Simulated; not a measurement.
## SiC (honeycomb monolayer): band edges against the vacuum level

Aim: where the band edges of SiC (honeycomb monolayer) lie below the vacuum, level by level.

Calculated with an electronic-structure code; density functionals and G0W0, plane waves, PAW, Coulomb interaction cut off across the vacuum.

Report form: the programs' logs are mostly left out.

### 1. Starting point

The cell holds 2 atoms: 1 Si and 1 C. Cell: a = 3.097 Å, b = 3.097 Å, c = 23.200 Å, α = 90.0°, β = 90.0°, γ = 120.0°. Vacuum lies along c.

The structure was relaxed with PBE. The runs that relaxed it are not among those shown. The default PAW set here is soft_2. Its files were made with PBE. The Coulomb interaction is cut off across the vacuum.

### 2. PBE, 9×9×1 mesh

The cheap functional maps the bands first; the places of the edges decide which points the dearer methods must see.

This step: DFT, PBE, plane waves, PAW.

File input.yaml:

```yaml
crystal:
  lattice:
    - [3.0965798456, 0.0, 0.0]
    - [-1.5482899228, 2.6817168112, 0.0]
    - [0.0, 0.0, 23.2]
  atoms:
    - { symbol: Si, position: [0.3333333333, 0.6666666667, 0.4999996192] }
    - { symbol: C, position: [0.6666666667, 0.3333333333, 0.5000003808] }
  periodic: [true, true, false]
kpoints:
  mp_grid: { grid: [9, 9, 1] }
  band_path:
    path:
      - [0, 0, 0]
      - [0.5, 0, 0]
      - [0.3333333333333, 0.3333333333333, 0]
      - [0, 0, 0]
    npoints: 10
hamiltonian:
  xc: pbe
scf:
  occupations: { method: fermi_dirac, width: 0.02 }
  n_extra_bands: 4
output:
  eigenvalues: true
  write_density: true
  write_potential: true
  elf: true
  volumetric_format: npy
```

Command:

```
dft run input.yaml --threads 3 --pin off --max-ram 64512MiB --backend cuda --events-out ev --progress --plain --runs-dir out --devices 1 --max-vram 24GiB  # rebuilt from the run's record
```

Wall time 3.4 s (1 × NVIDIA H100 80GB HBM3 (shared by 3 runs) with 3 threads of AMD EPYC 7R13 (Zen 3), shared host); peak memory 0.95 GiB.

This step gave:

```
filled bands                    : 4
gap                             : 2.544 eV
valence top at                  : K
conduction bottom at            : M
least direct gap                : 2.559 eV
cell height                     : 23.20 Å
thickness between outer atoms   : 0 Å
ionisation potential (top face) : 5.030 eV
electron affinity (top face)    : 2.486 eV
```

The gap is indirect, with the least direct gap 0.014 eV higher.

Table of planar mean of the electrostatic potential energy by height above the sheet's middle:

height above the sheet's middle (Å), planar mean of the electrostatic potential energy (eV) and a bar from the least value:
```
     -3.5        0.0 ##############################
     -3.0        0.0 ##############################
     -2.5        0.0 ##############################
     -2.0       -0.2 ##############################
     -1.5       -0.8 #############################
     -1.0       -3.5 ##########################
     -0.5      -14.3 #############
      0.0      -25.8 
      0.5      -14.3 #############
      1.0       -3.5 ##########################
      1.5       -0.8 #############################
      2.0       -0.2 ##############################
      2.5        0.0 ##############################
      3.0        0.0 ##############################
      3.5        0.0 ##############################
```

### 3. HSE06, 9×9×1 mesh

The screened hybrid is the usual rung above semilocal functionals: a quarter of exact exchange, cut off beyond a few ångström.

This step: DFT, HSE06, plane waves, PAW.

File input.yaml:

```yaml
crystal:
  lattice:
    - [3.0965798456, 0.0, 0.0]
    - [-1.5482899228, 2.6817168112, 0.0]
    - [0.0, 0.0, 23.2]
  atoms:
    - { symbol: Si, position: [0.3333333333, 0.6666666667, 0.4999996192] }
    - { symbol: C, position: [0.6666666667, 0.3333333333, 0.5000003808] }
  periodic: [true, true, false]
kpoints:
  mp_grid: { grid: [9, 9, 1] }
  band_path:
    path: [[0.0, 0.0, 0.0], [0.5, 0.0, 0.0], [0.3333333333, 0.3333333333, 0.0]]
    npoints: 1
hamiltonian:
  xc: hse06
scf:
  occupations: { method: fixed }
  n_extra_bands: 4
  convergence: { dr2_threshold: 1.0e-10 }
output:
  eigenvalues: true
```

Run time: 8.7 s. Hardware: 1 × NVIDIA H100 80GB HBM3 (shared by 3 runs) with 3 threads; peak memory 1.4 GiB; 13 s of CPU time.

This step gave:

```
gap                             : 3.340 eV
valence top at                  : K
conduction bottom at            : M
least direct gap                : 3.400 eV
cell height                     : 23.20 Å
thickness between outer atoms   : 0 Å
ionisation potential (top face) : 5.491 eV
electron affinity (top face)    : 2.152 eV
exact-exchange fraction         : 0.25
```

The gap stands +0.80 eV against PBE.

### 4. PBE0, 9×9×1 mesh

PBE0 differs from HSE06 by long-range exchange, so the pair shows what that tail is worth.

This step: DFT, PBE0, plane waves, PAW.

input.yaml, as its differences from that of step 3:

```diff
@@ -15,3 +15,3 @@
 hamiltonian:
-  xc: hse06
+  xc: pbe0
 scf:
@@ -19,4 +19,7 @@
   n_extra_bands: 4
-  convergence: { dr2_threshold: 1.0e-10 }
 output:
   eigenvalues: true
+  write_density: true
+  write_potential: true
+  elf: true
+  volumetric_format: npy
```

Wall time 8.3 s (1 × NVIDIA H100 80GB HBM3 (shared by 3 runs) with 3 threads); peak memory 1.4 GiB; 12 s of CPU time.

This step gave:

```
gap                             : 4.039 eV
valence top at                  : K
conduction bottom at            : M
least direct gap                : 4.097 eV
ionisation potential (top face) : 5.842 eV
electron affinity (top face)    : 1.804 eV
```

The gap stands +1.49 eV against PBE.

### 5. G0W0@PBE, 86 bands, 9×9×1 mesh

Now the one-shot GW correction: screening in the RPA, then the self-energy of the levels asked for.

This step: G0W0 on PBE, plane waves, PAW.

File input.yaml:

```yaml
crystal:
  lattice:
    - [3.0965798456, 0.0, 0.0]
    - [-1.5482899228, 2.6817168112, 0.0]
    - [0.0, 0.0, 23.2]
  atoms:
    - { symbol: Si, position: [0.3333333333, 0.6666666667, 0.4999996192] }
    - { symbol: C, position: [0.6666666667, 0.3333333333, 0.5000003808] }
  periodic: [true, true, false]
kpoints:
  mp_grid: { grid: [9, 9, 1] }
hamiltonian:
  xc: pbe
scf:
  occupations: { method: fixed }
gw:
  n_empty_bands: 82
  ecut_chi: 33.0
  qp_bands: [v2, c2]
  qp_kpoints: band_edges
  screening: { model: contour_deformation }
```

The job ended after 13 s (1 × NVIDIA H100 80GB HBM3 (shared by 3 runs) with 3 threads; peak memory 1.1 GiB).

Numbers from this step:

| Quantity | Value |
| --- | --- |
| bands summed | 86 |
| plane waves in the screening matrix | 99 |
| G0W0 gap on the mesh | 3.818 eV |
| k of the valence top | 0.3333, 0.3333, 0 |
| k of the conduction bottom | 0.3333, 0.3333, 0 |
| starting gap on the mesh | 2.559 eV |
| least direct G0W0 gap on the computed points | 3.818 eV |

The gap on the mesh goes from 2.56 eV to 3.82 eV, a correction of +1.26 eV. Between the two edge states, bare exchange in place of the xc potential would open the gap by 6.10 eV, and correlation takes back 4.84 eV.

### 6. G0W0@PBE, 238 bands, 9×9×1 mesh

Another rung: the empty bands reach about as high as the screening cutoff, so the two stay in balance.

input.yaml, as its differences from that of step 5:

```diff
@@ -16,4 +16,4 @@
 gw:
-  n_empty_bands: 82
-  ecut_chi: 33.0
+  n_empty_bands: 234
+  ecut_chi: 66.0
   qp_bands: [v2, c2]
```

Elapsed: 9.9 s, on 1 × NVIDIA H100 80GB HBM3 (shared by 3 runs) with 3 threads; peak memory 1.4 GiB.

This step gave:

* bands summed: 238
* plane waves in the screening matrix: 223
* G0W0 gap on the mesh: 3.916 eV
* k of the valence top: 0.3333, 0.3333, 0
* k of the conduction bottom: 0.3333, 0.3333, 0
* starting gap on the mesh: 2.559 eV
* least direct G0W0 gap on the computed points: 3.916 eV

Against the run with 9×9×1 mesh, 82 empty bands, screening to 33 eV, the gap moves by +0.10 eV.

### 7. G0W0@PBE, 508 bands, 9×9×1 mesh

input.yaml, as its differences from that of step 6:

```diff
@@ -15,5 +15,6 @@
   occupations: { method: fixed }
+  convergence: { dr2_threshold: 1.0e-10 }
 gw:
-  n_empty_bands: 234
-  ecut_chi: 66.0
+  n_empty_bands: 504
+  ecut_chi: 110.0
   qp_bands: [v2, c2]
```

Wall time 23 s (1 × NVIDIA H100 80GB HBM3 (shared by 3 runs) with 3 threads); peak memory 2.1 GiB; 28 s of CPU time.

Numbers from this step:

| Item | Value |
| --- | --- |
| bands summed | 508 |
| plane waves in the screening matrix | 525 |
| G0W0 gap on the mesh | 4.033 eV |
| k of the valence top | 0.3333, 0.3333, 0 |
| k of the conduction bottom | 0.3333, 0.3333, 0 |
| starting gap on the mesh | 2.559 eV |
| least direct G0W0 gap on the computed points | 4.033 eV |

Against the run with 9×9×1 mesh, 234 empty bands, screening to 66 eV, the gap moves by +0.12 eV.

### 8. G0W0@PBE, 931 bands, 9×9×1 mesh

input.yaml, as its differences from that of step 7:

```diff
@@ -15,6 +15,5 @@
   occupations: { method: fixed }
-  convergence: { dr2_threshold: 1.0e-10 }
 gw:
-  n_empty_bands: 504
-  ecut_chi: 110.0
+  n_empty_bands: 927
+  ecut_chi: 165.0
   qp_bands: [v2, c2]
```

Elapsed: 47 s, on 1 × NVIDIA H100 80GB HBM3 (shared by 3 runs) with 3 threads; peak memory 3.8 GiB; 89 s of CPU time.

Numbers from this step:

| Property | Result |
| --- | --- |
| bands summed | 931 |
| plane waves in the screening matrix | 967 |
| G0W0 gap on the mesh | 4.106 eV |
| k of the valence top | 0.3333, 0.3333, 0 |
| k of the conduction bottom | 0.3333, 0.3333, 0 |
| starting gap on the mesh | 2.559 eV |
| least direct G0W0 gap on the computed points | 4.106 eV |

Against the run with 9×9×1 mesh, 504 empty bands, screening to 110 eV, the gap moves by +0.07 eV.

### 9. Edges on one scale

Energies in eV below the vacuum level of the top face. Times are wall times on 1 × NVIDIA H100 80GB HBM3 (shared by 3 runs) with 3 threads of AMD EPYC 7R13 (Zen 3), shared host, good to a factor of about two.

| level | mesh | ionisation potential | electron affinity | difference | time |
| --- | --- | --- | --- | --- | --- |
| PBE | 9×9×1 | 5.03 | 2.49 | 2.54 | 3.4 s |
| HSE06 | 9×9×1 | 5.49 | 2.15 | 3.34 | 8.7 s |
| PBE0 | 9×9×1 | 5.84 | 1.80 | 4.04 | 8.3 s |
| G0W0@PBE, 86 bands | 9×9×1 | 5.27 | 1.45 | 3.82 | 13 s |
| G0W0@PBE, 238 bands | 9×9×1 | 5.64 | 1.73 | 3.92 | 9.9 s |
| G0W0@PBE, 508 bands | 9×9×1 | 5.87 | 1.84 | 4.03 | 23 s |
| G0W0@PBE, 931 bands | 9×9×1 | 5.99 | 1.89 | 4.11 | 47 s |

### 10. Results

```
PBE                                           : IP 5.03 eV, EA 2.49 eV
HSE06                                         : IP 5.49 eV, EA 2.15 eV
PBE0                                          : IP 5.84 eV, EA 1.80 eV
G0W0@PBE, 931 bands (short of the band limit) : IP 5.99 eV, EA 1.89 eV
estimated G0W0 limit                          : IP 6.14 eV, EA 1.95 eV
known limits                                  : not at the basis limit; coarse mesh for a sheet
```

**Reading.** From 86 to 931 bands the ionisation potential grows by +0.72 eV while the gap changes by +0.29 eV. A line in one over the bands estimates limits of 6.14 eV and 1.95 eV; the pair below gives 6.07 eV for the first, so the estimate is still climbing and is likely low. Absolute G0W0 levels, the valence edge above all, usually converge more slowly with bands than the gap, and all values hold for this one mesh. The mesh in the plane is coarse for a sheet; gap and any exciton binding can still move on denser ones.

[Paths, hosts, dates, memory and timing lines, banners, echoed tables and standing remarks are left out of the program output.]

[Logs are printed without paths, hosts, clocks, repeated set-up lines and the standing remarks that a program may print on its own settings, such as how far it seeks lower states.]

[Runs of the session that timed out or met a known fault of the program may be left out.]

[Cells called generated may have been cut or substituted from an entry of the Crystallography Open Database or the Materials Project.]

[Hosts, paths, dates, database ids (printed as entryN), source tags and the programs' standing remarks are cut or masked in the printed files.]
